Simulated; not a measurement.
# The stack of 2H-MoS2 under Nb2CCl2 MXene, upper layer turned by 180° between two gates, part 3 of 3

How do the bands of the stack of 2H-MoS2 under Nb2CCl2 MXene, upper layer turned by 180° follow a displacement field between two gates?

Plane-wave DFT, PBE-D3(BJ), built-in PAW (the session's first sound run).

So far. Step 6 (Gated layer, displacement field 2.71 V/nm): There is no gap.

## (7) Gated layer, displacement field 3.62 V/nm

input.yaml reads:

```yaml
crystal:
  lattice:
    - [3.2376430717, 0.0, 0.0]
    - [-1.6188215358, 2.8038811485, 0.0]
    - [0.0, 0.0, 54.1174432602]
  atoms:
    - { symbol: S, position: [0.3333333333, 0.6666666667, 0.3898927726] }
    - { symbol: Mo, position: [0.0, 0.0, 0.4183368948] }
    - { symbol: S, position: [0.3333333333, 0.6666666667, 0.4467219729] }
    - { symbol: Cl, position: [0.0, 0.0, 0.5024417754] }
    - { symbol: Nb, position: [0.6666666667, 0.3333333333, 0.5357835873] }
    - { symbol: C, position: [0.3333333333, 0.6666666667, 0.5561808629] }
    - { symbol: Nb, position: [0.0, 0.0, 0.5764621165] }
    - { symbol: Cl, position: [0.6666666667, 0.3333333333, 0.6101072274] }
  periodic: [true, true, false]
  symmetry: { detect: true }
kpoints:
  mp_grid: { grid: [30, 30, 1] }
  band_path:
    path: [[0, 0, 0], [0.5, 0, 0], [0.33333333, 0.33333333, 0], [0, 0, 0]]
    npoints: 16
hamiltonian:
  xc: pbe
  dispersion: d3bj
scf:
  occupations: { method: fermi_dirac, width: 0.02585 }
  convergence: { dr2_threshold: 1.0e-10 }
output:
  forces: true
  eigenvalues: true
  dos: { projected: true, e_range: [-3, 3], de: 0.01 }
  write_potential: true
  write_density: true
  volumetric_format: npy
  elf: true
external_charges:
  - { charge: 0, barrier: 10, axis: 3, height: 36.017, sigma: 0.25 }
  - { charge: -0.018156, axis: 3, height: 37.517, sigma: 0.42 }
  - { charge: 0, barrier: 10, axis: 3, height: 18.1, sigma: 0.25 }
  - { charge: 0.018156, axis: 3, height: 16.6, sigma: 0.42 }
```

Launch:

```console
$ dft run input.yaml --threads 4 --pin off --max-ram 6144MiB --backend cpu --events-out ev --progress --plain --runs-dir out
```

Numbers of over 12 decimals in the logs are rounded to 6 here.

The log of the run:

```text
[...]
Crystal: 8 atoms, lattice volume = 491.276 Å³
Basis set: ecut = 420 eV, 9781 PW (Γ), exchange–correlation on 48×48×750 points (8 copies of the dense FFT grid, shifted against one another)
Bands: 43, of which v1, the nominal top of the filled ones, is band 35 counted from 1 (34 counted from 0)
Symmetry: 6 space group operations
[...]
k-points: 91 of 900 (time reversal used)
[...]
--- Band table (eV; the first three rows and the last of 91) ---
  k-point 0: bands = [... 31 lower, -7.2378, -5.8945, -5.8945, -5.5552, -4.9915, -3.3683, -3.3683, -3.1748, ... 4 higher]
  k-point 1: bands = [... 31 lower, -7.1125, -5.9068, -5.8614, -5.5683, -4.9819, -3.4095, -3.3651, -3.1994, ... 4 higher]
  k-point 2: bands = [... 31 lower, -6.9545, -5.9591, -5.7692, -5.6097, -4.9518, -3.5012, -3.3552, -3.2590, ... 4 higher]
  k-point 90: bands = [... 31 lower, -7.8454, -5.8660, -5.1647, -4.7242, -4.7242, -4.3634, -2.8173, -2.6823, ... 4 higher]
[key lines of the parts left out:]
SCF converged after 22 iterations
Free energy (F): -18285.099621 eV
Fermi energy:    -4.287571 eV
```

It took 2.8 min on 4 threads of Arm Neoverse V1, shared host; peak memory 1.8 GiB; 11 min of CPU time.

Running mean over a fixed 2.7 Å (it still follows the layers) of the planar mean; beyond a gate it holds the 10 eV model barrier. The electron's electrostatic potential energy less the Fermi level by z:

```csv
z (Å),electron's electrostatic potential energy less the Fermi level (eV)
4,13.1
6,13.1
8,13.1
10,13.1
12,13.1
14,13.1
16,13.2
18,9.00
20,-0.354
22,-11.6
24,-7.78
26,-1.14
28,-10.7
30,-15.3
32,-11.3
34,-0.639
36,9.80
38,15.4
40,15.4
42,15.4
44,15.4
46,15.4
48,15.4
50,15.4
```

There is no gap.

## (8) Gated layer, displacement field -1.81 V/nm

Changes to input.yaml since step 7:

```diff
@@ -37,4 +37,4 @@
   - { charge: 0, barrier: 10, axis: 3, height: 36.017, sigma: 0.25 }
-  - { charge: -0.018156, axis: 3, height: 37.517, sigma: 0.42 }
+  - { charge: 0.009078, axis: 3, height: 37.517, sigma: 0.42 }
   - { charge: 0, barrier: 10, axis: 3, height: 18.1, sigma: 0.25 }
-  - { charge: 0.018156, axis: 3, height: 16.6, sigma: 0.42 }
+  - { charge: -0.009078, axis: 3, height: 16.6, sigma: 0.42 }
```

The log of the run:

```text
[...]
Crystal: 8 atoms, lattice volume = 491.276 Å³
Basis set: ecut = 420 eV, 9781 PW (Γ), exchange–correlation on 48×48×750 points (8 copies of the dense FFT grid, shifted against one another)
Bands: 43, of which v1, the nominal top of the filled ones, is band 35 counted from 1 (34 counted from 0)
Symmetry: 6 space group operations
[...]
k-points: 91 of 900 (time reversal used)
[...]
--- Band table (eV; the first three rows and the last of 91) ---
  k-point 0: bands = [... 31 lower, -7.0836, -5.8911, -5.8911, -5.4326, -4.9916, -3.3730, -3.3730, -3.0597, ... 4 higher]
  k-point 1: bands = [... 31 lower, -6.9681, -5.9041, -5.8584, -5.4460, -4.9825, -3.4151, -3.3699, -3.0838, ... 4 higher]
  k-point 2: bands = [... 31 lower, -6.8117, -5.9576, -5.7672, -5.4880, -4.9536, -3.5084, -3.3600, -3.1424, ... 4 higher]
  k-point 90: bands = [... 31 lower, -7.7078, -5.7563, -5.1735, -4.7356, -4.7188, -4.2629, -2.8243, -2.5585, ... 4 higher]
[key lines of the parts left out:]
SCF converged after 25 iterations
Free energy (F): -18285.105408 eV
Fermi energy:    -4.270627 eV
```

Wall time 2.9 min (4 threads); peak memory 1.8 GiB.

The density of states has structure finer than the step of the table below, so its rows give means over 0.1 eV, whole bins alone (the curve runs from -3 to 1.14 eV). Peaks (eV: height): -2.23: 8.03, -1.35: 3.26, 0.64: 15.7, 0.91: 11.2, 1.00: 18.1.

Table of density of states by energy, zero at the Fermi level; means over each step:

energy (eV), density of states (states/eV a cell) and a bar:
```
     -2.9        3.6 #######
     -2.8        3.2 ######
     -2.7        3.1 ######
     -2.6        2.9 #####
     -2.5        2.8 #####
     -2.4        3.5 #######
     -2.3        3.8 ########
     -2.2        6.2 ##############
     -2.1        4.5 #########
     -2.0        4.1 ########
     -1.9        3.1 ######
     -1.8        2.7 #####
     -1.7        2.1 ###
     -1.6        1.6 ##
     -1.5        1.4 #
     -1.4        1.7 ##
     -1.3        2.6 ####
     -1.2        2.1 ###
     -1.1        1.4 #
     -1.0        1.3 #
     -0.9        1.0 
     -0.8        1.0 
     -0.7        1.5 #
     -0.6        1.7 ##
     -0.5        1.5 #
     -0.4        1.4 #
     -0.3        1.3 #
     -0.2        1.3 #
     -0.1        1.2 #
      0.0        1.3 #
      0.1        1.5 #
      0.2        1.6 ##
      0.3        1.8 ##
      0.4        2.1 ###
      0.5        3.7 #######
      0.6        9.1 ######################
      0.7        7.7 ##################
      0.8        5.2 ###########
      0.9        7.5 ##################
      1.0       12.1 ##############################
```

There is no gap.

## (9) The series together

This step: plane-wave DFT, PBE-D3(BJ), built-in PAW; response to a displacement field between two gates.

The potential behind each gate is read from every run and counted from the uncharged case.

Numbers from this step:

```
electrostatic distance between the gates : 7.526 Å
geometric distance between the gates     : 20.92 Å
```

Electron's potential behind the upper gate less behind the lower, less the value without field. Table of step of the electron's potential energy between the gates by displacement field D/eps0:

| displacement field D/eps0 (V/nm) | step of the electron's potential energy between the gates (eV) |
| --- | --- |
| -1.81 | -1.37 |
| 0.00 | 0 |
| 0.90 | 0.680 |
| 1.81 | 1.36 |
| 2.71 | 2.04 |
| 3.62 | 2.72 |

By hand: 3.62 V/nm over the 20.92 Å between the sheets would give 7.57 V in vacuum; the run has 2.72 V, as over 7.51 Å.

## (10) Varying the input

This step: plane-wave DFT, PBE-D3(BJ), built-in PAW, but for the change named below.

A run with a changed input: it repeats the earlier run at 0.905 V/nm with hamiltonian.hubbard to sites: [species: Nb, l: d, u_eff: 1.0], double_counting: amf, kpoints.mp_grid.grid from [30, 30, 1] to [20, 20, 1] and hamiltonian.pseudopotentials to kind: paw, source: dft.

input.yaml, the sections that differ from step 8:

```yaml
kpoints:
  mp_grid: { grid: [20, 20, 1] }
  band_path:
    path: [[0, 0, 0], [0.5, 0, 0], [0.33333333, 0.33333333, 0], [0, 0, 0]]
    npoints: 16
hamiltonian:
  xc: pbe
  dispersion: d3bj
  hubbard: { sites: [{ species: Nb, l: d, u_eff: 1.0 }], double_counting: amf }
  pseudopotentials: { kind: paw, source: dft }
output:
  forces: true
  eigenvalues: true
  write_potential: true
  write_density: true
  volumetric_format: npy
external_charges:
  - { charge: 0, barrier: 10, axis: 3, height: 36.017, sigma: 0.25 }
  - { charge: -0.004539, axis: 3, height: 37.517, sigma: 0.42 }
  - { charge: 0, barrier: 10, axis: 3, height: 18.1, sigma: 0.25 }
  - { charge: 0.004539, axis: 3, height: 16.6, sigma: 0.42 }
# crystal, scf: as in step 8
```

The log of the run:

```text
S: projections on atomic orbitals take those of the free atom [Ne] 3s2 3p4, of charge +0.00 (hamiltonian.pseudopotentials.projection_atoms); the dataset's partial waves leave at most 2.6e-8 of an orbital's norm unspanned inside its sphere
Mo: projections on atomic orbitals take those of the free atom [Ar 3d10] 4s2 4p6 4d5 5s1, of charge +0.00 (hamiltonian.pseudopotentials.projection_atoms); the dataset's partial waves leave at most 4.5e-5 of an orbital's norm unspanned inside its sphere
Cl: projections on atomic orbitals take those of the free atom [Ne] 3s2 3p5, of charge +0.00 (hamiltonian.pseudopotentials.projection_atoms); the dataset's partial waves leave at most 5.2e-9 of an orbital's norm unspanned inside its sphere
Nb: projections on atomic orbitals take those of the free atom [Ar 3d10] 4s2 4p6 4d4 5s1, of charge +0.00 (hamiltonian.pseudopotentials.projection_atoms); the dataset's partial waves leave at most 1.3e-8 of an orbital's norm unspanned inside its sphere
C: projections on atomic orbitals take those of the free atom [He] 2s2 2p2, of charge +0.00 (hamiltonian.pseudopotentials.projection_atoms); the dataset's partial waves leave at most 1.9e-11 of an orbital's norm unspanned inside its sphere
[...]
Crystal: 8 atoms, lattice volume = 491.276 Å³
Basis set: ecut = 820 eV, 26143 PW (Γ), exchange–correlation on 72×72×1152 points (8 copies of the dense FFT grid, shifted against one another)
Bands: 43, of which v1, the nominal top of the filled ones, is band 35 counted from 1 (34 counted from 0)
Symmetry: 6 space group operations
[...]
k-points: 44 of 400 (time reversal used)
[...]
SCF iter   1: F=—  HF=-18311.900273 eV  |F-HF|=—  |Δ(HF+E_count)|=         —  Δρ=5.88e-2  dr2=3.05e1  ethr=3.10e-3  ⟨swp⟩=17.0  Hψ=17115  notcnv=0
[...]
SCF iter  18: F=-18304.519613 eV  HF=-18304.519613 eV  |F-HF|=1.95e-9  |Δ(HF+E_count)|=   5.81e-9  Δρ=2.12e-7  dr2=8.66e-11  ethr=1.00e-12  ⟨swp⟩=32.8  Hψ=24986  notcnv=0
SCF 1 converged in 18 iterations: F = -18304.519613 eV  dr2 = 8.66e-11
[...]
SCF converged after 18 iterations
Free energy (F): -18304.519613 eV
[...]
Internal energy: -18304.515822 eV  (E = F + TS)
E sigma→0 (E₀):  -18304.517717 eV
Entropy (-TS):   -0.003791 eV (-0.474 meV/atom)
Fermi energy:    -4.294464 eV
[...]
DFT+U double counting: amf (around mean field; hamiltonian.hubbard.double_counting)
--- Forces (eV/Å), atoms and charges each counted from 1 ---
  atom   1  S     -0.00000000    -0.00000000     0.01773489
  atom   2  Mo    -0.00000000    -0.00000000    -0.00220169
  atom   3  S      0.00000000    -0.00000000     0.00409653
  atom   4  Cl    -0.00000000     0.00000000    -0.00432280
  atom   5  Nb    -0.00000000    -0.00000000    -0.00223352
  atom   6  C      0.00000000     0.00000000    -0.00066781
  atom   7  Nb     0.00000000     0.00000000     0.02889659
  atom   8  Cl     0.00000000     0.00000000    -0.03243697
  external charge   1     0.00000000     0.00000000     0.01127306
  external charge   2     0.00000000     0.00000000    -0.00020543
  external charge   3     0.00000000     0.00000000    -0.02013325
  external charge   4     0.00000000     0.00000000     0.00020514
  max |Σ_I F_I| component, the external charges' with the atoms': 4.72e-6 eV/Å
--- Band table (eV; the first three rows and the last of 44) ---
  k-point 0: bands = [... 31 lower, -7.1705, -5.9316, -5.9316, -5.5056, -4.9976, -3.3067, -3.3067, -3.1302, ... 4 higher]
  k-point 1: bands = [... 31 lower, -6.9694, -5.9624, -5.8584, -5.5360, -4.9757, -3.3970, -3.3027, -3.1817, ... 4 higher]
  k-point 2: bands = [... 31 lower, -6.7785, -6.1061, -5.6679, -5.6360, -4.9086, -3.5565, -3.2856, -3.2736, ... 4 higher]
  k-point 43: bands = [... 31 lower, -7.7636, -5.8522, -5.3644, -4.8091, -4.4478, -4.2897, -2.8131, -2.6245, ... 4 higher]
Occupation matrices written to <dir>
```

It took 4.9 min on 4 threads; peak memory 4.8 GiB; 19 min of CPU time.

```
                                                                                quantity  this run  earlier run  difference
potential beyond the upper barrier and gate, less the barrier, from the Fermi level (eV)     4.436        4.402       0.034
```

It moves by +0.0344 eV.

The change shows in the results, which are not taken further.

## (11) Varying the input

Another changed input: it repeats the earlier run at 0.905 V/nm with hamiltonian.dispersion from d3bj to d3bjatm and scf.occupations.width from 0.02585 to 0.001.

Changes to input.yaml since step 10:

```diff
@@ -17,3 +17,3 @@
 kpoints:
-  mp_grid: { grid: [20, 20, 1] }
+  mp_grid: { grid: [30, 30, 1] }
   band_path:
@@ -23,7 +23,5 @@
   xc: pbe
-  dispersion: d3bj
-  hubbard: { sites: [{ species: Nb, l: d, u_eff: 1.0 }], double_counting: amf }
-  pseudopotentials: { kind: paw, source: dft }
+  dispersion: d3bjatm
 scf:
-  occupations: { method: fermi_dirac, width: 0.02585 }
+  occupations: { method: fermi_dirac, width: 0.001 }
   convergence: { dr2_threshold: 1.0e-10 }
```

The log of the run:

```text
[...]
Crystal: 8 atoms, lattice volume = 491.276 Å³
Basis set: ecut = 420 eV, 9781 PW (Γ), exchange–correlation on 48×48×750 points (8 copies of the dense FFT grid, shifted against one another)
Bands: 43, of which v1, the nominal top of the filled ones, is band 35 counted from 1 (34 counted from 0)
Symmetry: 6 space group operations
[...]
k-points: 91 of 900 (time reversal used)
[...]
SCF iter   1: F=—  HF=-18292.350332 eV  |F-HF|=—  |Δ(HF+E_count)|=         —  Δρ=5.86e-2  dr2=3.08e1  ethr=3.10e-3  ⟨swp⟩=12.9  Hψ=29410  notcnv=0
[...]
SCF iter  24: F=-18284.967153 eV  HF=-18284.967153 eV  |F-HF|=2.39e-9  |Δ(HF+E_count)|=   1.29e-9  Δρ=6.38e-8  dr2=8.86e-11  ethr=1.00e-12  ⟨swp⟩=29.0  Hψ=37001  notcnv=0
SCF 1 converged in 24 iterations: F = -18284.967153 eV  dr2 = 8.86e-11
[...]
SCF converged after 24 iterations
Free energy (F): -18284.967153 eV
[...]
Internal energy: -18284.967134 eV  (E = F + TS)
E sigma→0 (E₀):  -18284.967144 eV
Entropy (-TS):   -0.000019 eV (-0.002 meV/atom)
Fermi energy:    -4.275733 eV
[...]
--- Forces (eV/Å), atoms and charges each counted from 1 ---
  atom   1  S      0.00000000    -0.00000000     0.01733620
  atom   2  Mo    -0.00000000    -0.00000000    -0.01579364
  atom   3  S      0.00000000    -0.00000000    -0.01332079
  atom   4  Cl    -0.00000000     0.00000000    -0.00775622
  atom   5  Nb     0.00000000     0.00000000    -0.00406353
  atom   6  C      0.00000000     0.00000000     0.00026701
  atom   7  Nb    -0.00000000    -0.00000000     0.05292560
  atom   8  Cl     0.00000000    -0.00000000    -0.02079361
  external charge   1     0.00000000     0.00000000     0.01133813
  external charge   2     0.00000000     0.00000000    -0.00020546
  external charge   3     0.00000000     0.00000000    -0.02014145
  external charge   4     0.00000000     0.00000000     0.00020511
  max |Σ_I F_I| component, the external charges' with the atoms': 2.64e-6 eV/Å
--- Band table (eV; the first three rows and the last of 91) ---
  k-point 0: bands = [... 31 lower, -7.1698, -5.8767, -5.8767, -5.5048, -4.9763, -3.3550, -3.3550, -3.1292, ... 4 higher]
  k-point 1: bands = [... 31 lower, -7.0504, -5.8894, -5.8439, -5.5182, -4.9669, -3.3966, -3.3518, -3.1535, ... 4 higher]
  k-point 2: bands = [... 31 lower, -6.8934, -5.9424, -5.7522, -5.5601, -4.9373, -3.4890, -3.3419, -3.2126, ... 4 higher]
  k-point 90: bands = [... 31 lower, -7.7880, -5.8238, -5.1534, -4.7137, -4.7058, -4.3263, -2.8067, -2.6305, ... 4 higher]
```

The job ended after 2.7 min (4 threads; peak memory 1.8 GiB; 11 min of CPU time).

Numbers from this step:

- potential beyond the upper barrier and gate, less the barrier, from the Fermi level: 4.417 eV

Electronic bands along the path, in eV, zero at the Fermi level:

| point | band 32 | band 33 | band 34 | band 35 | band 36 | band 37 | band 38 | band 39 |
| --- | --- | --- | --- | --- | --- | --- | --- | --- |
| Γ | -2.89 | -1.60 | -1.60 | -1.23 | -0.70 | 0.92 | 0.92 | 1.15 |
| halfway | -2.80 | -2.64 | -2.10 | -0.38 | -0.25 | 0.59 | 0.79 | 0.90 |
| M | -3.20 | -2.63 | -2.08 | 0.57 | 1.07 | 1.31 | 1.37 | 1.86 |
| halfway | -3.25 | -2.41 | -1.86 | 0.26 | 0.44 | 0.87 | 1.38 | 1.45 |
| K | -3.51 | -1.55 | -0.88 | -0.44 | -0.43 | -0.05 | 1.47 | 1.65 |
| halfway | -2.51 | -2.25 | -2.12 | -1.35 | 0.41 | 0.61 | 0.94 | 1.05 |
| Γ | -2.89 | -1.60 | -1.60 | -1.23 | -0.70 | 0.92 | 0.92 | 1.15 |

Force by atom:

```csv
atom,x (eV/Å),y (eV/Å),z (eV/Å),size
S1,0.0000,0.0000,0.0173,0.0173
Mo2,0.0000,0.0000,-0.0158,0.0158
S3,0.0000,0.0000,-0.0133,0.0133
Cl4,0.0000,0.0000,-0.0078,0.0078
Nb5,0.0000,0.0000,-0.0041,0.0041
C6,0.0000,0.0000,0.0003,0.0003
Nb7,0.0000,0.0000,0.0529,0.0529
Cl8,0.0000,0.0000,-0.0208,0.0208
```

```csv
quantity,this run,earlier run,difference
"potential beyond the upper barrier and gate, less the barrier, from the Fermi level (eV)",4.417,4.402,0.015
```

It moves by +0.0147 eV.

Of the bands kept, 3 cross the Fermi level on this path.

## (12) Summary of results

| Property | Result |
| --- | --- |
| gap with uncharged gates | none |
| electrostatic distance between the gates | 7.53 Å |
| geometric distance between the gates | 20.9 Å |
| gap at 3.62 V/nm | none |

In words: The stack has no gap, with or without a field of 3.6 V/nm. The layers screen the field: the voltage is that of a vacuum gap 13.4 Å narrower than the real distance. The gates are charged sheets behind model barriers, not atoms. Gaps are the smaller of those on the path and on the mesh; band edges between these points would make them smaller still. The main runs have no spin polarisation; a magnetic state could lie lower and would change these results. Spin-orbit coupling is left out, which matters for the bands of elements this heavy. The MXene's terminations sit over the metal atoms of its far layer; the site over carbon or nitrogen, which some compounds prefer, was not run.

[Logs are printed without paths, hosts, clocks, repeated set-up lines and the standing remarks that a program may print on its own settings, such as how far it seeks lower states.]

[Hosts, paths, dates, database ids (printed as entryN), source tags and the programs' standing remarks are cut or masked in the printed files.]

[Maps of the electrostatic potential energy from the program leave out the sawtooth potential of an applied field or a dipole correction, so their vacuum need not be flat; planar profiles and work functions include it.]

[The density of states shown here was stored with 400 of the rows of the run's finer table, so its peaks can read low, often by over a quarter, or be missed, and its means over a window can be off by a tenth or more.]
